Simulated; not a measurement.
# Simulated STM of Ni monolayer on Ti(0001), started ferromagnetic, part 3 of 5

Aim: Tersoff-Hamann images and vacuum spectra of Ni monolayer on Ti(0001), started ferromagnetic.

Plane-wave DFT, PBE, built-in PAW (the session's first sound run).

So far, work function, upper face (eV): step 2 (relaxing the slab) 4.19.

### 3. Band densities for the images (continued)

Level of this step: plane-wave DFT, PBE, built-in PAW; Tersoff-Hamann images.

Spin polarisation of the vacuum states at 4 A against energy, zero at the Fermi level:

```
energy (eV)  mean over the cell  over the first top atom  over the second top atom  over Ni (atom 9)  over Ti (atom 7)
      -1.90              -0.267                   -0.271                    -0.271            -0.271            -0.271
      -1.70              0.0743                   0.0769                    0.0769            0.0769            0.0763
      -1.50             -0.0431                  -0.0478                   -0.0478           -0.0478           -0.0381
      -1.30             -0.0148                  0.00427                   0.00427           0.00427           -0.0479
      -1.10              0.0265                   0.0167                    0.0167            0.0167            0.0368
      -0.90              0.0166                   0.0188                    0.0188            0.0188            0.0156
      -0.70              -0.102                  -0.0705                   -0.0705           -0.0705            -0.109
      -0.50              -0.444                   -0.444                    -0.444            -0.444            -0.461
      -0.30              0.0905                   0.0948                    0.0948            0.0948            0.0816
      -0.10               0.115                    0.114                     0.114             0.114             0.115
      -0.05             -0.0548                  -0.0636                   -0.0636           -0.0636           -0.0451
       0.05               0.101                   0.0944                    0.0944            0.0944             0.108
       0.10              -0.161                   -0.162                    -0.162            -0.162            -0.160
       0.30             0.00532                  0.00196                   0.00196           0.00196           0.00784
       0.50               0.697                    0.701                     0.701             0.701             0.692
       0.70              -0.358                   -0.358                    -0.358            -0.358            -0.360
       0.90             -0.0499                  -0.0530                   -0.0530           -0.0530           -0.0484
       1.10              0.0836                   0.0832                    0.0832            0.0832            0.0831
       1.30               0.124                    0.124                     0.124             0.124             0.123
       1.50              -0.415                   -0.415                    -0.415            -0.415            -0.412
       1.70               0.410                    0.413                     0.413             0.413             0.405
       1.90              -0.787                   -0.792                    -0.792            -0.792            -0.783
```

States from 0 to 0.5 eV. Table of planar mean of the window's density by height over the top atom:

```
height over the top atom (Å)  planar mean of the window's density (e/Å³)
                        1.50                                     0.00228
                        1.75                                     0.00149
                        2.00                                      9.5e-4
                        2.25                                      5.9e-4
                        2.50                                      3.7e-4
                        2.75                                      2.3e-4
                        3.00                                      1.4e-4
                        3.25                                      8.5e-5
                        3.50                                      5.1e-5
                        3.75                                      3.1e-5
                        4.00                                      1.8e-5
                        4.25                                      1.1e-5
                        4.50                                      6.4e-6
                        4.75                                      3.8e-6
                        5.00                                      2.2e-6
                        5.25                                      1.3e-6
                        5.50                                      7.6e-7
                        5.75                                      4.4e-7
                        6.00                                      2.6e-7
                        6.25                                      1.5e-7
                        6.50                                      8.7e-8
                        6.75                                      5.0e-8
                        7.00                                      2.9e-8
```

Projected DOS per atom over height of the atomic layer and energy from the Fermi level. Layers: Ti2 Ti2 Ti2 Ti2 Ni2 from below.

Ten even steps from '_' (0.07 states/eV) to '@' (7.36 states/eV), each cell a mean:
```
::......__
::......__
::::::::__
::::::--__
--------__
--......__
::........
::........
::..::..::
....::__--
......__++
........@@
......__--
......::++
______..::
______..::
__________
__________
__________
__________
__________
__________
```
Columns: height of the atomic layer (Å) from 8.5 to 17.3 (not evenly spaced); rows upwards: energy from the Fermi level (eV) from -4.97 to 2.24.

Site moment by atom:

```
atom  site moment (μB)
 Ti1            -0.648
 Ti2            -0.648
 Ti3             0.078
 Ti4             0.078
 Ti5            -0.030
 Ti6            -0.030
 Ti7             0.010
 Ti8             0.010
 Ni9             0.006
Ni10             0.006
```

Spin density in the ca plane at fractional y = 0.000, with atoms of Ti and Ni within 0.2 Å of it.

Ten even steps from '0' (-0.45 e/Å³) to '9' (0.02 e/Å³), each cell a mean:
```
23789999999999999999999999999999999999999999
67899999999999999999999999999999999999999999
88999999999999999999999999999999999999999999
89999999999999999999999999999999999999999999
89999999999999999999999999999999999999999999
78999999999999999999999999999999999999999999
44799999999999999999999999999999999999999999
01689999999999999999999999999999999999999999
23789999999999999999999999999999999999999999
67899999999999999999999999999999999999999999
88999999999999999999999999999999999999999999
89999999999999999999999999999999999999999999
89999999999999999999999999999999999999999999
78999999999999999999999999999999999999999999
44799999999999999999999999999999999999999999
01689999999999999999999999999999999999999999
```
Columns run along c (16.0 Å, from fractional 0.32 to 0.94 of the cell), rows up along a (5.9 Å). Atoms in or near the plane, at fractional coordinates: Ti at (0.33, 0.00), Ti at (0.33, 0.50), Ti at (0.51, 0.00), Ti at (0.51, 0.50), Ni at (0.66, 0.00), Ni at (0.66, 0.50).

Band density in the ca plane at fractional y = 0.000, with atoms of Ti and Ni within 0.2 Å of it.

Values in Å⁻³, 9 rows by 16 columns, each cell a mean:
```
0.03 0.00 0.00 0.00 0.02 0.02 0.01 0.01 0.03 0.06 0.00 0.00 0.00 0.00 0.00 0.00
0.01 0.00 0.00 0.00 0.01 0.01 0.00 0.01 0.00 0.00 0.00 0.00 0.00 0.00 0.00 0.00
0.00 0.00 0.01 0.00 0.00 0.00 0.00 0.01 0.00 0.00 0.00 0.00 0.00 0.00 0.00 0.00
0.02 0.00 0.00 0.00 0.02 0.02 0.01 0.01 0.02 0.04 0.00 0.00 0.00 0.00 0.00 0.00
0.04 0.00 0.00 0.00 0.03 0.03 0.01 0.00 0.08 0.13 0.00 0.00 0.00 0.00 0.00 0.00
0.01 0.00 0.00 0.00 0.01 0.01 0.01 0.01 0.01 0.01 0.00 0.00 0.00 0.00 0.00 0.00
0.00 0.00 0.01 0.00 0.00 0.00 0.00 0.01 0.00 0.00 0.00 0.00 0.00 0.00 0.00 0.00
0.01 0.00 0.00 0.00 0.01 0.01 0.00 0.01 0.01 0.01 0.00 0.00 0.00 0.00 0.00 0.00
0.04 0.00 0.00 0.00 0.03 0.03 0.01 0.00 0.07 0.11 0.00 0.00 0.00 0.00 0.00 0.00
```
Columns run along c (16.0 Å, from fractional 0.32 to 0.94 of the cell), rows up along a (5.9 Å). Atoms in or near the plane, at fractional coordinates: Ti at (0.33, 0.00), Ti at (0.33, 0.50), Ti at (0.51, 0.00), Ti at (0.51, 0.50), Ni at (0.66, 0.00), Ni at (0.66, 0.50).

Band density in the ca plane at fractional y = 0.000, with atoms of Ti and Ni within 0.2 Å of it.

Ten steps, logarithmic in the rise over the least value, from '0' (0.0 Å⁻³) to '9' (1.3 Å⁻³), each cell a mean:
```
76432221112356543333201588531000000000000000
54322222111234322223210244210000000000000000
32111122111222211122211122100000000000000000
22111122211112211112321000000000000000000000
22111122211122211122321011000000000000000000
43211222111223222223210133110000000000000000
65422222112245532233211366321000000000000000
77532221112356653333202799731000000000000000
76432221112356543333201588531000000000000000
54322222111234322223210244210000000000000000
32111122111222211122211122100000000000000000
22111122211112211112321000000000000000000000
22111122211122211122321011000000000000000000
43211222111223222223210133110000000000000000
65422222112245532233211366321000000000000000
77532221112356653333202799731000000000000000
```
Columns run along c (16.0 Å, from fractional 0.32 to 0.94 of the cell), rows up along a (5.9 Å). Atoms in or near the plane, at fractional coordinates: Ti at (0.33, 0.00), Ti at (0.33, 0.50), Ti at (0.51, 0.00), Ti at (0.51, 0.50), Ni at (0.66, 0.00), Ni at (0.66, 0.50).

By hand: a state at energy E under a flat barrier decays with κ = 0.512 √(barrier in eV) Å⁻¹. For the window at +0.1 V the mean barrier is 4.20 − (+0.05) = 4.15 eV, so κ = 1.04 Å⁻¹ for states at the zone centre; the fit gives 1.10 Å⁻¹. It is larger, as for states with momentum along the surface, which decay faster.

Over the biases and setpoints the corrugation runs from 0.0014 to 0.098 Å.

### 4. Another functional: hamiltonian.xc = "rpbe"

This step: plane-wave DFT, RPBE, built-in PAW; Tersoff-Hamann images, but for the change named below.

The geometry is kept and the functional is RPBE; other changes against the main runs: but for the change named below files.

input.yaml

```yaml
crystal:
  lattice:
    - [5.9, 0.0, 0.0]
    - [1.475, 2.5547749412, 0.0]
    - [0.0, 0.0, 26.0529895]
  atoms:
    - { symbol: Ti, position: [0.0, 0.0, 0.326258144] }
    - { symbol: Ti, position: [0.5, 0.0, 0.326258144] }
    - { symbol: Ti, position: [0.33333333, 0.66666667, 0.4161633735] }
    - { symbol: Ti, position: [0.83333333, 0.66666667, 0.4161633735] }
    - { symbol: Ti, position: [-3.05175e-05, -3.20271e-05, 0.5071830128] }
    - { symbol: Ti, position: [0.4999694825, -3.20271e-05, 0.5071830128] }
    - { symbol: Ti, position: [0.3332319, 0.6667707497, 0.5953927547] }
    - { symbol: Ti, position: [0.8332319, 0.6667707497, 0.5953927547] }
    - { symbol: Ni, position: [-0.0001056533, 6.87008e-05, 0.6640145562], spin: 3.0 }
    - { symbol: Ni, position: [0.4998943467, 6.87008e-05, 0.6640145562], spin: 3.0 }
magnetization:
  spin_polarized: true
kpoints:
  mp_grid: { grid: [12, 24, 1] }
hamiltonian:
  xc: rpbe
scf:
  occupations: { method: fermi_dirac, width: 0.05 }
  convergence: { dr2_threshold: 1.0e-09 }
  n_extra_bands: 22
efield:
  axis: 3
  dipole_correction: true
  ramp_position: 0.97
  ramp_width: 0.06
output:
  band_densities: [{ e_range: [-0.5, 0] }, { e_range: [0, 0.5] }]
  write_potential: true
  write_density: true
  volumetric_format: npy
```

Launch:

```bash
> dft run input.yaml --threads 8 --pin off --max-ram 12288MiB --backend cpu --events-out ev --progress --plain --runs-dir out
```

Numbers of over 12 decimals in the logs are rounded to 6 here.

The program printed:

```text
[...]
Crystal: 10 atoms, lattice volume = 392.701 Å³
Basis set: ecut = 420 eV, 7607 PW (Γ)
Bands: 88, of which v1, the nominal top of the filled ones, is band 66 counted from 1 (65 counted from 0)
Symmetry: 2 space group operations
k-points: 146 of 288 (time reversal used)
[...]
Starting moments: Σ|m| = 6 μB on 2 of 10 sites
[...]
SCF iter   1: F=—  HF=-31723.957719 eV  |F-HF|=—  |Δ(HF+E_count)|=         —  Δρ=4.56e-2 (↑4.56e-2 ↓4.21e-2)  dr2=1.47e2  dr2_m=4.73e0  M=1.266 μB ∫|m|=2.105 μB  β_m=0.44  ethr=3.10e-3  p=-0.000 e·Å  D=-3.59e-9 V/Å  ΔV_dip=0.00 eV  dr2_dipole=1.72e1  V_vac-E_F(+/−)=7.93/7.93 eV  ⟨swp⟩=9.0  Hψ=117961  notcnv=0  defer=2
[...]
SCF iter  48: F=-31719.050292 eV  HF=-31719.050292 eV  |F-HF|=5.31e-10  |Δ(HF+E_count)|=  5.20e-10  Δρ=3.07e-7 (↑3.07e-7 ↓2.27e-7)  dr2=7.45e-10  dr2_m=5.07e-11  M=2.058 μB ∫|m|=2.863 μB  ethr=1.00e-12  p=0.001 e·Å  D=3.59e-4 V/Å  ΔV_dip=-0.01 eV  dr2_dipole=1.65e-11  V_vac-E_F(+/−)=4.02/4.03 eV  ⟨swp⟩=12.5  Hψ=106354  notcnv=0
SCF 1 converged in 48 iterations: F = -31719.050292 eV  dr2 = 7.45e-10
[...]
Symmetry: 1 space group operations
Starting moments: Σ|m| = 7.36 μB on 4 of 10 sites
SCF iter   1: F=—  HF=-31723.738229 eV  |F-HF|=—  |Δ(HF+E_count)|=         —  Δρ=4.40e-2 (↑4.40e-2 ↓3.94e-2)  dr2=1.05e2  dr2_m=4.58e0  M=1.419 μB ∫|m|=2.592 μB  β_m=0.46  ethr=3.10e-3  p=-0.000 e·Å  D=-3.59e-9 V/Å  ΔV_dip=0.00 eV  dr2_dipole=7.85e0  V_vac-E_F(+/−)=8.00/8.00 eV  ⟨swp⟩=8.9  Hψ=117451  notcnv=0  defer=2
[...]
SCF iter   4: F=—  HF=-31719.050292 eV  |F-HF|=—  |Δ(HF+E_count)|=   6.81e-9  Δρ=1.12e-6 (↑1.03e-6 ↓1.12e-6)  dr2=3.11e-8  dr2_m=3.97e-11  M=2.058 μB ∫|m|=2.863 μB  β_m=0.38  ethr=1.00e-12  p=0.001 e·Å  D=3.58e-4 V/Å  ΔV_dip=-0.01 eV  dr2_dipole=5.42e-11  V_vac-E_F(+/−)=4.02/4.03 eV  ⟨swp⟩=1.1  Hψ=71567  notcnv=0
[...]
SCF converged after 48 iterations
Magnetization: 2.0578 μB (67.0289 up, 64.9711 down)
Absolute magnetization: 2.8634 μB (∫|ρ↑−ρ↓|, with the PAW one-centre terms)
[...]
Per-site moments (μB) at R_I (Å): [(0.742948, 1.194628), (0.742948, 1.194628), (-0.110097, 1.194628), (-0.110097, 1.194628), (0.036852, 1.179850), (0.036852, 1.179850), (-0.025252, 1.018524), (-0.025252, 1.018524), (-0.020477, 1.018524), (-0.020477, 1.018524)]
Free energy (F): -31719.050292 eV
[...]
Internal energy: -31718.940091 eV  (E = F + TS)
E sigma→0 (E₀):  -31718.995192 eV
Entropy (-TS):   -0.110201 eV (-11.020 meV/atom)
Fermi energy:    3.493463 eV
Dipole field:    D = 0.000355 V/Å  (p = 0.000770 e·Å, saw-weighted, corrected)
Work function:   Φ+ = 4.0211 eV   Φ− = 4.0304 eV
[...]
--- Band table (eV; the first three rows and the last of 292) ---
  k-point 0 ↑: bands = [... 62 lower, 2.9880, 3.3418, 3.5878, 3.6798, 3.8981, 4.0229, 4.0229, 4.2355, ... 18 higher]
  k-point 1 ↑: bands = [... 62 lower, 2.9931, 3.3392, 3.5929, 3.6244, 3.8605, 4.0009, 4.0528, 4.1722, ... 18 higher]
  k-point 2 ↑: bands = [... 62 lower, 3.0174, 3.3197, 3.4745, 3.5900, 3.7790, 3.9151, 4.0283, 4.1051, ... 18 higher]
  k-point 145 ↓: bands = [... 62 lower, 3.2005, 3.2005, 3.3923, 3.3923, 3.5922, 3.5922, 3.8153, 3.8153, ... 18 higher]
--- Band densities, each state counted as filled ---
  window                                       electrons  max residual (eV)  cut levels
  e_range: [-0.5, 0]                 3.628472 + 2.809028             4.2e-6           0
  e_range: [0, 0.5]                  3.434028 + 3.694444             1.2e-5           0
```

Wall time 16 min (8 threads of Arm Neoverse V2, shared host); peak memory 9.2 GiB; 2.1 h of CPU time.

This step gave:

* energy at zero smearing: -31718.9952 eV
* total moment: 2.058 μB
* work function, upper face: 4.021 eV
* dipole along the normal: 7.70e-4 e·Å
* decay constant at -0.5 V: 1.174 Å⁻¹
* decay constant at +0.5 V: 1.003 Å⁻¹

Tip height over the top atom over a1 and a2. Constant current at the density 1.208e-04 e/Å^3, sample bias -0.5 V.

Ten even steps from '_' (2.96 Å) to '@' (3.06 Å):
```
@@@@##++--..::==**%%@@@@##++--..::==**%%
@@@@%%++--....--++%%@@@@%%++--....--++%%
%%%%##++--....::==**%%%%##++--....::==**
##%%##++--......--++##%%##++--......--++
******++--......::==******++--......::==
==++++==--..____..--==++++==--..____..--
--======--....__..::--======--....__..::
::------::....__....::------::....__....
..::::::..............::::::............
........................................
....______..::::::::....______..::::::::
::..______..::------::..______..::------
--::______..::======--::______..::======
==--..____..--==++++==--..____..--==++++
**==::____..--++******==::____..--++****
##++--..__..--++##%%##++--..__..--++##%%
%%**==::__..--++##%%%%**==::__..--++##%%
@@%%++--....--++%%@@@@%%++--....--++%%@@
@@%%**==....::++##@@@@%%**==....::++##@@
@@@@##==::..::==##@@@@@@##==::..::==##@@
```
Columns: a1 from 0 to 0.95; rows upwards: a2 from 0 to 0.95.

Tip height over the top atom over a1 and a2. Constant current at the density 1.165e-04 e/Å^3, sample bias -0.5 V, tip polarisation 0.4 along the up spin.

Values in Å, 12 rows by 16 columns, each cell a mean:
```
3.057 3.049 3.025 2.996 2.977 2.987 3.014 3.041 3.057 3.049 3.025 2.996 2.977 2.987 3.014 3.041
3.046 3.044 3.027 3.000 2.977 2.978 2.999 3.026 3.046 3.044 3.027 3.000 2.977 2.978 2.999 3.026
3.029 3.033 3.021 3.000 2.976 2.972 2.984 3.006 3.029 3.033 3.021 3.000 2.976 2.972 2.984 3.006
3.005 3.012 3.008 2.994 2.976 2.968 2.973 2.986 3.005 3.012 3.008 2.994 2.976 2.968 2.973 2.986
2.987 2.992 2.992 2.986 2.976 2.970 2.971 2.977 2.987 2.992 2.992 2.986 2.976 2.970 2.971 2.977
2.976 2.977 2.977 2.976 2.975 2.975 2.976 2.976 2.976 2.977 2.977 2.976 2.975 2.975 2.976 2.976
2.979 2.970 2.965 2.967 2.976 2.985 2.990 2.988 2.979 2.970 2.965 2.967 2.976 2.985 2.990 2.988
2.993 2.976 2.964 2.963 2.976 2.993 3.005 3.006 2.993 2.976 2.964 2.963 2.976 2.993 3.005 3.006
3.013 2.991 2.970 2.963 2.977 3.000 3.019 3.025 3.013 2.991 2.970 2.963 2.977 3.000 3.019 3.025
3.036 3.012 2.985 2.969 2.977 3.003 3.029 3.043 3.036 3.012 2.985 2.969 2.977 3.003 3.029 3.043
3.051 3.031 3.001 2.977 2.977 3.001 3.031 3.051 3.051 3.031 3.001 2.977 2.977 3.001 3.031 3.051
3.059 3.044 3.015 2.987 2.977 2.996 3.026 3.051 3.059 3.044 3.015 2.987 2.977 2.996 3.026 3.051
```
Columns: a1 from 0 to 0.95; rows upwards: a2 from 0 to 0.95.

Tip height over the top atom over a1 and a2. Constant current at the density 1.517e-04 e/Å^3, sample bias +0.5 V.

Values in Å, 12 rows by 16 columns, each cell a mean:
```
3.033 3.028 3.015 2.999 2.988 2.993 3.008 3.024 3.033 3.028 3.015 2.999 2.988 2.993 3.008 3.024
3.026 3.026 3.016 3.001 2.989 2.989 3.000 3.015 3.026 3.026 3.016 3.001 2.989 2.989 3.000 3.015
3.016 3.018 3.013 3.001 2.989 2.987 2.993 3.005 3.016 3.018 3.013 3.001 2.989 2.987 2.993 3.005
3.003 3.006 3.004 2.998 2.989 2.985 2.987 2.994 3.003 3.006 3.004 2.998 2.989 2.985 2.987 2.994
2.993 2.995 2.995 2.992 2.988 2.986 2.986 2.988 2.993 2.995 2.995 2.992 2.988 2.986 2.986 2.988
2.987 2.986 2.986 2.986 2.987 2.988 2.989 2.988 2.987 2.986 2.986 2.986 2.987 2.988 2.989 2.988
2.988 2.982 2.979 2.980 2.986 2.992 2.995 2.994 2.988 2.982 2.979 2.980 2.986 2.992 2.995 2.994
2.996 2.985 2.978 2.977 2.986 2.996 3.003 3.004 2.996 2.985 2.978 2.977 2.986 2.996 3.003 3.004
3.007 2.994 2.982 2.977 2.986 2.999 3.011 3.015 3.007 2.994 2.982 2.977 2.986 2.999 3.011 3.015
3.020 3.006 2.991 2.981 2.986 3.001 3.016 3.025 3.020 3.006 2.991 2.981 2.986 3.001 3.016 3.025
3.029 3.017 3.000 2.987 2.987 3.000 3.017 3.029 3.029 3.017 3.000 2.987 2.987 3.000 3.017 3.029
3.034 3.025 3.009 2.993 2.987 2.998 3.015 3.029 3.034 3.025 3.009 2.993 2.987 2.998 3.015 3.029
```
Columns: a1 from 0 to 0.95; rows upwards: a2 from 0 to 0.95.

Tip height over the top atom over a1 and a2. Constant current at the density 1.505e-04 e/Å^3, sample bias +0.5 V, tip polarisation 0.4 along the up spin.

Ten even steps from '0' (2.975 Å) to '9' (3.035 Å):
```
99853224689985322468
99863223689986322368
88864223578886422357
78764212467876421246
66654212346665421234
45543211234554321123
34443211223444321122
23332221122333222112
22222222222222222222
21111222222111122222
21000123322100012332
21000123432100012343
32000124543200012454
43100134664310013466
64200135676420013567
75310135787531013578
86420135788642013578
98531135899853113589
98642125799864212579
99742224799974222479
```
Columns: a1 from 0 to 0.95; rows upwards: a2 from 0 to 0.95.

Site moment by atom:

```
atom  site moment (μB)
 Ti1             0.743
 Ti2             0.743
 Ti3            -0.110
 Ti4            -0.110
 Ti5             0.037
 Ti6             0.037
 Ti7            -0.025
 Ti8            -0.025
 Ni9            -0.020
Ni10            -0.020
```

The work function comes to 4.02 eV, -0.18 eV from the first level.

(Continued in part 4 of 5.)

[Logs are printed without paths, hosts, clocks, repeated set-up lines and the standing remarks that a program may print on its own settings, such as how far it seeks lower states.]

[Hosts, paths, dates, database ids (printed as entryN), source tags and the programs' standing remarks are cut or masked in the printed files.]
